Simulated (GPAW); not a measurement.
# Ballistic transport through butadiene-1,4-dithiol between two Pt chains, from relaxation to T(E), part 2 of 3

How well does butadiene-1,4-dithiol between two Pt chains conduct once its atoms have relaxed, and how much do cheaper levels lose?

GPAW 26.7.0; GPAW LCAO, PAW setups; relaxation of the junction within the symmetry of its start, lead ends held (the session's first sound run).

So far, transmission at the Fermi level (one spin): step 3 (double-zeta polarised basis) 0.133.

### Step 4. Single-zeta polarised basis

Level of this step: GPAW LCAO, PAW setups; Landauer transmission from Green's functions with principal layers (ASE), zero bias (GPAW).

One radial function a shell plus polarisation makes the matrices smaller; the question is what that costs.

File run.py:

```python
import json
import numpy as np
from ase import Atoms
from ase.transport.calculators import TransportCalculator
from gpaw import GPAW, FermiDirac
from gpaw.lcao.tools import get_lcao_hamiltonian
from scipy.linalg import eigh

# The junction with lead layers at both ends, along the third cell vector
device = Atoms(
    ['Pt', 'Pt', 'Pt', 'Pt', 'Pt', 'Pt', 'Pt', 'Pt', 'S', 'H', 'C', 'C', 'H', 'H', 'C', 'C', 'H', 'S', 'Pt', 'Pt', 'Pt', 'Pt', 'Pt', 'Pt', 'Pt', 'Pt'],
    positions=[
        [5.52048, 4.50000, 1.20000],
        [5.52048, 4.50000, 3.60000],
        [5.52048, 4.50000, 6.00000],
        [5.52048, 4.50000, 8.40000],
        [5.52048, 4.50000, 10.80000],
        [5.52048, 4.50000, 13.20000],
        [5.52048, 4.50000, 15.60000],
        [6.11074, 4.50000, 17.98795],
        [4.20998, 4.49999, 19.08299],
        [6.50167, 4.50000, 21.02560],
        [4.35864, 4.49999, 20.77974],
        [5.52555, 4.50000, 21.55866],
        [3.36518, 4.49999, 21.28337],
        [7.67578, 4.49999, 23.24420],
        [5.51542, 4.50000, 22.96890],
        [6.68233, 4.49999, 23.74783],
        [4.53930, 4.50000, 23.50196],
        [6.83098, 4.49999, 25.44457],
        [4.93022, 4.50000, 26.53961],
        [5.52048, 4.50000, 28.92756],
        [5.52048, 4.50000, 31.32756],
        [5.52048, 4.50000, 33.72756],
        [5.52048, 4.50000, 36.12756],
        [5.52048, 4.50000, 38.52756],
        [5.52048, 4.50000, 40.92756],
        [5.52048, 4.50000, 43.32756]],
    cell=[[11.04096, 0.0, 0.0], [0.0, 9.0, 0.0], [0.0, 0.0, 44.52756]],
    pbc=True)

# One principal layer of the lead: the first 5 atoms of the device
lead = Atoms(
    ['Pt', 'Pt', 'Pt', 'Pt', 'Pt'],
    positions=[
        [5.52048, 4.50000, 1.20000],
        [5.52048, 4.50000, 3.60000],
        [5.52048, 4.50000, 6.00000],
        [5.52048, 4.50000, 8.40000],
        [5.52048, 4.50000, 10.80000]],
    cell=[[11.04096, 0.0, 0.0], [0.0, 9.0, 0.0], [0.0, 0.0, 12.0]],
    pbc=True)

settings = dict(mode='lcao', basis='szp(dzp)', xc='PBE', h=0.2,
                occupations=FermiDirac(0.1), maxiter=250,
                mixer=dict(beta=0.1, nmaxold=8, weight=100.0),
                convergence=dict(density=0.0001))
energies = np.arange(-2, 2 + 1e-9, 0.025)
eta = 0.0001
n1, n2 = 1, 1
# k and -k transmit alike, so half of the mesh across the current serves
mesh = [(i, j) for i in range(n1) for j in range(n2) if (i, j) <= (-i % n1, -j % n2)]
weights = np.array([1 if (i, j) == (-i % n1, -j % n2) else 2 for i, j in mesh]) / (n1 * n2)

# [... helper functions left out ...]
fermi_lead = ground_state(lead, (1, 1, 10), 'lead.txt')
fermi_device = ground_state(device, (1, 1, 2), 'device.txt')
# [... loop over the mesh left out, but for ...]
        # Shift the lead onto the potential of the device's first layer
        shift = ((H[:, 0, 0] - H0[:, 0, 0]) / S0[0, 0]).real.mean()
# [...]
kT = 8.617333e-5 * 300
bias = [0.1, 0.2, 0.5, 1.0, 1.5, 2.0]
# [... integrals and printing left out ...]
```

Started as:

```bash
OMP_NUM_THREADS=1 OPENBLAS_NUM_THREADS=1 python run.py
```

The program printed:

```text
basis functions: device 310, principal layer 75
Fermi level: lead -4.9123 eV, device -4.6556 eV; lead shifted by 0.0033 eV
largest coupling past the next layer 8.13e-06 eV, largest misfit of the first layer 0.234 eV
  E-E_F (eV)   T (one spin)  [channel counts left out]
    -2.000    9.9875e-01
    -1.975    5.7124e-01
    -1.950    2.2437e-01
    -1.925    1.1505e-01
    -1.900    7.1552e-02
    -1.875    5.0032e-02
    -1.850    3.7624e-02
    -1.825    2.9649e-02
    -1.800    2.4104e-02
    -1.775    2.0022e-02
    -1.750    1.6888e-02
    -1.725    1.4405e-02
    -1.700    1.2393e-02
    -1.675    1.0734e-02
    -1.650    9.3486e-03
    -1.625    8.1807e-03
[...]
1.825    1.0853e-04
     1.850    2.9243e-04
     1.875    5.7801e-04
     1.900    9.7176e-04
     1.925    1.4765e-03
     1.950    2.0915e-03
     1.975    2.8126e-03
     2.000    3.6326e-03
conductance at 300 K: 0.40448 G0 a cell; thermopower -80.33 uV/K
current from the zero-bias T(E) at 0.1 V: 3.1064 uA
current from the zero-bias T(E) at 0.2 V: 5.6652 uA
current from the zero-bias T(E) at 0.5 V: 8.1317 uA
current from the zero-bias T(E) at 1.0 V: 12.103 uA
current from the zero-bias T(E) at 1.5 V: 12.901 uA
current from the zero-bias T(E) at 2.0 V: 14.045 uA
```

Wall time 2.2 min (1 thread of Arm Neoverse V2, shared host); peak memory 1.9 GiB.

Numbers from this step:

* conductance: 0.4045 G₀
* largest coupling past the next principal layer: 8.13e-6 eV
* largest misfit of the first principal layer: 0.2345 eV
* shift that aligns the lead: 0.003338 eV
* basis functions of the junction: 310
* basis functions of a principal layer: 75
* transmission at the Fermi level (one spin): 0.3398

One spin. Table of transmission, zone mean by energy, zero at the Fermi level:

energy (eV), log10 transmission, zone mean and a bar from the least value:
```
   -2.000        0.0 ##############################
   -1.900       -1.1 ########################
   -1.800       -1.6 #####################
   -1.700       -1.9 ####################
   -1.600       -2.1 ###################
   -1.500       -2.3 #################
   -1.400       -2.5 #################
   -1.300       -2.5 #################
   -1.200       -1.3 #######################
   -1.100       -0.1 #############################
   -1.000       -1.2 ########################
   -0.900       -1.2 ########################
   -0.800       -1.4 ######################
   -0.700       -1.4 #######################
   -0.600       -1.6 ######################
   -0.500       -1.4 ######################
   -0.400       -0.3 ############################
   -0.300       -1.2 ########################
   -0.200       -1.7 #####################
   -0.100       -1.3 #######################
    0.000       -0.5 ###########################
    0.050        0.0 ##############################
    0.100       -0.4 ############################
    0.200       -1.2 ########################
    0.300       -1.6 #####################
    0.400       -2.0 ####################
    0.500       -2.3 ##################
    0.600       -2.7 ################
    0.700       -5.1 ###
    0.800       -5.6 
    0.900       -4.4 ######
    1.000       -3.9 #########
    1.100       -3.5 ###########
    1.200       -3.3 ############
    1.300       -3.1 #############
    1.400       -3.0 ##############
    1.500       -2.9 ##############
    1.600       -3.1 ##############
    1.700       -3.5 ###########
    1.800       -4.8 ####
    1.900       -3.0 ##############
    2.000       -2.4 #################
```

Not self-consistent under bias; the bias window is split evenly. Table of current through one cell, from the zero-bias transmission by bias:

```
bias (V)  current through one cell, from the zero-bias transmission (μA)
   0.100                                                            3.11
   0.200                                                            5.67
   0.500                                                            8.13
   1.000                                                            12.1
   1.500                                                            12.9
   2.000                                                            14.0
```

The transmission of the three most open eigenchannels by energy, zero at the Fermi level:

```
energy (eV)  channel 1  channel 2  channel 3
     -2.000      0.970     0.0290     2.3e-4
     -1.900     0.0520     0.0193     2.4e-4
     -1.800     0.0122     0.0117     2.5e-4
     -1.700    0.00744    0.00469     2.6e-4
     -1.600    0.00447    0.00245     2.7e-4
     -1.500    0.00268    0.00153     2.7e-4
     -1.400    0.00207    0.00116     2.7e-4
     -1.300    0.00164    0.00136     2.6e-4
     -1.200     0.0517    0.00186     2.2e-4
     -1.100      0.780    0.00522     2.1e-4
     -1.000     0.0596    0.00180     2.2e-4
     -0.900     0.0688    0.00115     2.1e-4
     -0.800     0.0356     7.9e-4     1.6e-4
     -0.700     0.0427     6.6e-4     1.2e-4
     -0.600     0.0261     5.5e-4     7.6e-5
     -0.500     0.0381     4.7e-4     6.6e-5
     -0.400      0.498     5.9e-4     8.5e-5
     -0.300     0.0643     6.8e-4     4.7e-5
     -0.200     0.0196     7.1e-4     7.0e-5
     -0.100     0.0524     8.5e-4     6.7e-5
      0.000      0.339     9.5e-4     5.3e-5
      0.100      0.395     8.9e-4     3.7e-5
      0.200     0.0650     7.2e-4     2.0e-5
      0.300     0.0233     4.7e-4     1.5e-6
      0.400     0.0109     1.7e-4     3.6e-6
      0.500    0.00536     8.7e-5     5.2e-6
      0.600    0.00199     4.8e-5     5.4e-6
      0.700     8.5e-6    1.8e-10          0
      0.800     2.5e-6    4.3e-12          0
      0.900     3.9e-5          0          0
      1.000     1.3e-4          0          0
      1.100     2.9e-4          0          0
      1.200     5.3e-4          0          0
      1.300     8.3e-4          0          0
      1.400    0.00110          0          0
      1.500    0.00117    1.3e-12          0
      1.600     8.8e-4    3.6e-12          0
      1.700     2.9e-4    2.1e-11          0
      1.800     1.6e-5    6.1e-10          0
      1.900     9.7e-4    1.6e-11          0
      2.000    0.00363    5.6e-12          0
```

The conductance, 0.404 G₀, lies 103 % above that of the dzp run.

### Step 5. Minimal basis

The minimal basis is the cheapest rung: no second zeta and no polarisation.

run.py, as its differences from that of step 4:

```diff
@@ -53,3 +53,3 @@
 
-settings = dict(mode='lcao', basis='szp(dzp)', xc='PBE', h=0.2,
+settings = dict(mode='lcao', basis='sz(dzp)', xc='PBE', h=0.2,
                 occupations=FermiDirac(0.1), maxiter=250,
```

The program printed:

```text
basis functions: device 220, principal layer 60
Fermi level: lead -4.9311 eV, device -4.7253 eV; lead shifted by 0.0067 eV
largest coupling past the next layer 8.11e-06 eV, largest misfit of the first layer 0.079 eV
  E-E_F (eV)   T (one spin)  [channel counts left out]
    -2.000    7.3880e-01
    -1.975    1.0313e+00
    -1.950    7.2451e-01
[...]
1.975    3.6757e-04
     2.000    6.0694e-04
conductance at 300 K: 0.49567 G0 a cell; thermopower -41.73 uV/K
current from the zero-bias T(E) at 0.1 V: 3.4906 uA
current from the zero-bias T(E) at 0.2 V: 5.5469 uA
current from the zero-bias T(E) at 0.5 V: 7.1259 uA
current from the zero-bias T(E) at 1.0 V: 12.042 uA
current from the zero-bias T(E) at 1.5 V: 13.226 uA
current from the zero-bias T(E) at 2.0 V: 16.932 uA
```

The job ended after 1.8 min (1 thread; peak memory 1.8 GiB).

This step gave:

```
conductance                                    : 0.4957 G₀
largest coupling past the next principal layer : 8.11e-6 eV
largest misfit of the first principal layer    : 0.07866 eV
shift that aligns the lead                     : 0.006742 eV
basis functions of the junction                : 220
basis functions of a principal layer           : 60
transmission at the Fermi level (one spin)     : 0.6671
```

One spin. The transmission, zone mean by energy, zero at the Fermi level:

```
energy (eV)  transmission, zone mean
     -2.000                    0.739
     -1.975                     1.03
     -1.800                   0.0687
     -1.600                   0.0220
     -1.400                   0.0117
     -1.200                   0.0484
     -1.025                    0.937
     -1.000                    0.485
     -0.800                   0.0760
     -0.600                   0.0419
     -0.400                    0.597
     -0.200                   0.0179
      0.000                    0.667
      0.025                    0.988
      0.200                   0.0375
      0.400                  0.00764
      0.600                  0.00113
      0.800                   5.0e-5
      1.000                   3.0e-4
      1.200                   8.8e-4
      1.400                  0.00165
      1.600                  0.00162
      1.800                   2.8e-4
      2.000                   6.1e-4
```

The conductance, 0.496 G₀, lies 149 % above that of the dzp run.

### Step 6. revPBE in the dzp basis: xc = "revPBE"

Back in the dzp basis, the functional changes from PBE to revPBE, to set the spread between functionals beside that between bases.

run.py, as its differences from that of step 5:

```diff
@@ -53,3 +53,3 @@
 
-settings = dict(mode='lcao', basis='sz(dzp)', xc='PBE', h=0.2,
+settings = dict(mode='lcao', basis='dzp', xc='revPBE', h=0.2,
                 occupations=FermiDirac(0.1), maxiter=250,
```

The program printed:

```text
basis functions: device 530, principal layer 135
Fermi level: lead -4.6880 eV, device -4.3019 eV; lead shifted by 0.0016 eV
largest coupling past the next layer 8.03e-06 eV, largest misfit of the first layer 0.233 eV
  E-E_F (eV)   T (one spin)  [channel counts left out]
    -2.000    2.6315e-01
    -1.975    6.9970e-01
    -1.950    8.1476e-01
[...]
1.975    1.5951e-02
     2.000    1.7491e-02
conductance at 300 K: 0.21274 G0 a cell; thermopower -118.5 uV/K
current from the zero-bias T(E) at 0.1 V: 1.8129 uA
current from the zero-bias T(E) at 0.2 V: 4.2231 uA
current from the zero-bias T(E) at 0.5 V: 8.3454 uA
current from the zero-bias T(E) at 1.0 V: 11.99 uA
current from the zero-bias T(E) at 1.5 V: 12.937 uA
current from the zero-bias T(E) at 2.0 V: 14.293 uA
```

It took 4.4 min on 1 thread; peak memory 1.9 GiB.

This step gave:

| Quantity | Value |
| --- | --- |
| conductance | 0.2127 G₀ |
| thermopower | -118.5 μV/K |
| largest coupling past the next principal layer | 8.03e-6 eV |
| largest misfit of the first principal layer | 0.2326 eV |
| shift that aligns the lead | 0.001557 eV |
| basis functions of the junction | 530 |
| basis functions of a principal layer | 135 |
| transmission at the Fermi level (one spin) | 0.1419 |

One spin. The transmission, zone mean by energy, zero at the Fermi level:

```
energy (eV)  transmission, zone mean
     -2.000                    0.263
     -1.950                    0.815
     -1.900                    0.117
     -1.800                   0.0274
     -1.700                   0.0133
     -1.600                  0.00745
     -1.500                  0.00568
     -1.400                  0.00431
     -1.300                  0.00564
     -1.200                   0.0744
     -1.100                    0.984
     -1.000                   0.0693
     -0.900                   0.0891
     -0.800                   0.0418
     -0.700                   0.0561
     -0.600                   0.0345
     -0.500                   0.0364
     -0.400                    0.430
     -0.300                   0.0612
     -0.200                   0.0176
     -0.100                   0.0373
      0.000                    0.142
      0.100                    0.990
      0.200                    0.134
      0.300                   0.0369
      0.400                   0.0156
      0.500                  0.00766
      0.600                  0.00349
      0.700                   6.7e-4
      0.800                   1.1e-5
      0.900                   2.2e-7
      1.000                   2.2e-5
      1.100                   8.1e-5
      1.200                   1.7e-4
      1.300                   2.6e-4
      1.400                   2.4e-4
      1.500                   7.4e-5
      1.600                   7.4e-5
      1.700                  0.00138
      1.800                  0.00518
      1.900                   0.0111
      2.000                   0.0175
```

The conductance, 0.213 G₀, lies 6.7 % above that of the dzp run.

### Step 7. Without the relaxation: geometry = "as built"

The dzp basis with PBE on the structure as first built shows what the relaxation was worth.

run.py, as its differences from that of step 6:

```diff
@@ -19,14 +19,14 @@
         [5.52048, 4.50000, 15.60000],
-        [6.11074, 4.50000, 17.98795],
-        [4.20998, 4.49999, 19.08299],
-        [6.50167, 4.50000, 21.02560],
-        [4.35864, 4.49999, 20.77974],
-        [5.52555, 4.50000, 21.55866],
-        [3.36518, 4.49999, 21.28337],
-        [7.67578, 4.49999, 23.24420],
-        [5.51542, 4.50000, 22.96890],
-        [6.68233, 4.49999, 23.74783],
-        [4.53930, 4.50000, 23.50196],
-        [6.83098, 4.49999, 25.44457],
-        [4.93022, 4.50000, 26.53961],
+        [5.52048, 4.50000, 18.00000],
+        [3.66723, 4.49999, 19.44498],
+        [6.17380, 4.50000, 20.85173],
+        [4.08052, 4.49999, 21.12452],
+        [5.34811, 4.50000, 21.56037],
+        [3.25000, 4.49999, 21.82492],
+        [7.79096, 4.49999, 22.70265],
+        [5.69286, 4.50000, 22.96719],
+        [6.96045, 4.49999, 23.40305],
+        [4.86717, 4.50000, 23.67583],
+        [7.37373, 4.49999, 25.08258],
+        [5.52048, 4.50000, 26.52756],
         [5.52048, 4.50000, 28.92756],
@@ -53,3 +53,3 @@
 
-settings = dict(mode='lcao', basis='dzp', xc='revPBE', h=0.2,
+settings = dict(mode='lcao', basis='dzp', xc='PBE', h=0.2,
                 occupations=FermiDirac(0.1), maxiter=250,
```

The program printed:

```text
basis functions: device 530, principal layer 135
Fermi level: lead -4.7850 eV, device -4.4946 eV; lead shifted by 0.0004 eV
largest coupling past the next layer 8.09e-06 eV, largest misfit of the first layer 0.077 eV
  E-E_F (eV)   T (one spin)  [channel counts left out]
    -2.000    4.1828e-01
    -1.975    3.9874e-01
    -1.950    3.8264e-01
[...]
1.975    8.1184e-04
     2.000    9.0491e-04
conductance at 300 K: 0.67497 G0 a cell; thermopower -41.42 uV/K
current from the zero-bias T(E) at 0.1 V: 5.2 uA
current from the zero-bias T(E) at 0.2 V: 10.158 uA
current from the zero-bias T(E) at 0.5 V: 20.288 uA
current from the zero-bias T(E) at 1.0 V: 31.763 uA
current from the zero-bias T(E) at 1.5 V: 44.016 uA
current from the zero-bias T(E) at 2.0 V: 59.954 uA
```

Wall time 4.3 min (1 thread); peak memory 1.9 GiB.

Numbers from this step:

| Item | Value |
| --- | --- |
| conductance | 0.6750 G₀ |
| thermopower | -41.42 μV/K |
| largest coupling past the next principal layer | 8.09e-6 eV |
| largest misfit of the first principal layer | 0.07673 eV |
| shift that aligns the lead | 4.03e-4 eV |
| transmission at the Fermi level (one spin) | 0.6814 |

The conductance, 0.675 G₀, lies 239 % above that of the dzp run.

### Step 8. All levels side by side

Times are for 1 thread of Arm Neoverse V2, shared host. The series side by side:

```
no.         run  conductance (G₀)     time  memory (GiB)
  1         dzp            0.1994  4.2 min           1.9
  2         szp            0.4045  2.2 min           1.9
  3          sz            0.4957  1.8 min           1.8
  4  dzp revPBE            0.2127  4.4 min           1.9
  5     asbuilt            0.6750  4.3 min           1.9
```

### Step 9. Comparison

The curves are compared point by point over the common energies.

This step: comparison of transmission and cost over codes, levels and geometry (GPAW 26.7.0).

Ladder, by row:

```
      step  code  T at the Fermi level (sum over the listed spins)  conductance (G0)  r.m.s. T(E) from the first  wall time (s)  peak memory (GiB)  threads
       dzp  GPAW                                            0.1326            0.1994                           0          251.4               1.93        1
       szp  GPAW                                            0.3398            0.4045                      0.1243          133.8               1.85        1
        sz  GPAW                                            0.6671            0.4957                      0.1749          105.7               1.78        1
dzp-revPBE  GPAW                                            0.1419            0.2127                     0.02259          266.3               1.93        1
   asbuilt  GPAW                                            0.6814             0.675                      0.3618          260.9               1.93        1
```

Table of transmission, zone mean, sum over the listed spins by energy, zero at the Fermi level:

```
energy (eV)      dzp      szp       sz  dzp-revPBE  asbuilt
     -2.000    0.244    0.999    0.739       0.263    0.418
     -1.975    0.622    0.571     1.03       0.700    0.399
     -1.950    0.905    0.224    0.725       0.815    0.383
     -1.800   0.0287   0.0241   0.0687      0.0274    0.345
     -1.600  0.00783  0.00719   0.0220     0.00745    0.532
     -1.400  0.00451  0.00351   0.0117     0.00431    0.376
     -1.200   0.0768   0.0538   0.0484      0.0744    0.258
     -1.100    0.848    0.786   0.0921       0.984    0.184
     -1.000   0.0696   0.0618    0.485      0.0693    0.514
     -0.800   0.0425   0.0367   0.0760      0.0418    0.896
     -0.600   0.0389   0.0268   0.0419      0.0345    0.541
     -0.400    0.370    0.499    0.597       0.430    0.660
     -0.375    0.409    0.430    0.551       0.375    0.496
     -0.200   0.0174   0.0204   0.0179      0.0176    0.113
      0.000    0.133    0.340    0.667       0.142    0.681
      0.025    0.214    0.657    0.988       0.232    0.808
      0.050    0.378    0.990    0.595       0.416    0.918
      0.100    0.993    0.396    0.163       0.990    0.994
      0.200    0.144   0.0657   0.0375       0.134    0.605
      0.400   0.0163   0.0111  0.00764      0.0156    0.127
      0.600  0.00370  0.00204  0.00113     0.00349   0.0287
      0.800   1.1e-5   2.5e-6   5.0e-5      1.1e-5   1.7e-4
      1.000   2.9e-5   1.3e-4   3.0e-4      2.2e-5   2.8e-6
      1.200   2.2e-4   5.3e-4   8.8e-4      1.7e-4   5.9e-6
      1.400   3.0e-4  0.00110  0.00165      2.4e-4   3.5e-6
      1.600   1.0e-4   8.8e-4  0.00162      7.4e-5   8.2e-5
      1.800  0.00603   1.6e-5   2.8e-4     0.00518   3.4e-4
      2.000   0.0192  0.00363   6.1e-4      0.0175   9.0e-4
```

(Continued in part 3 of 3.)

[Logs are printed without paths, hosts, clocks, repeated set-up lines and the standing remarks that a program may print on its own settings, such as how far it seeks lower states.]

[Hosts, paths, dates, database ids (printed as entryN), source tags and the programs' standing remarks are cut or masked in the printed files.]
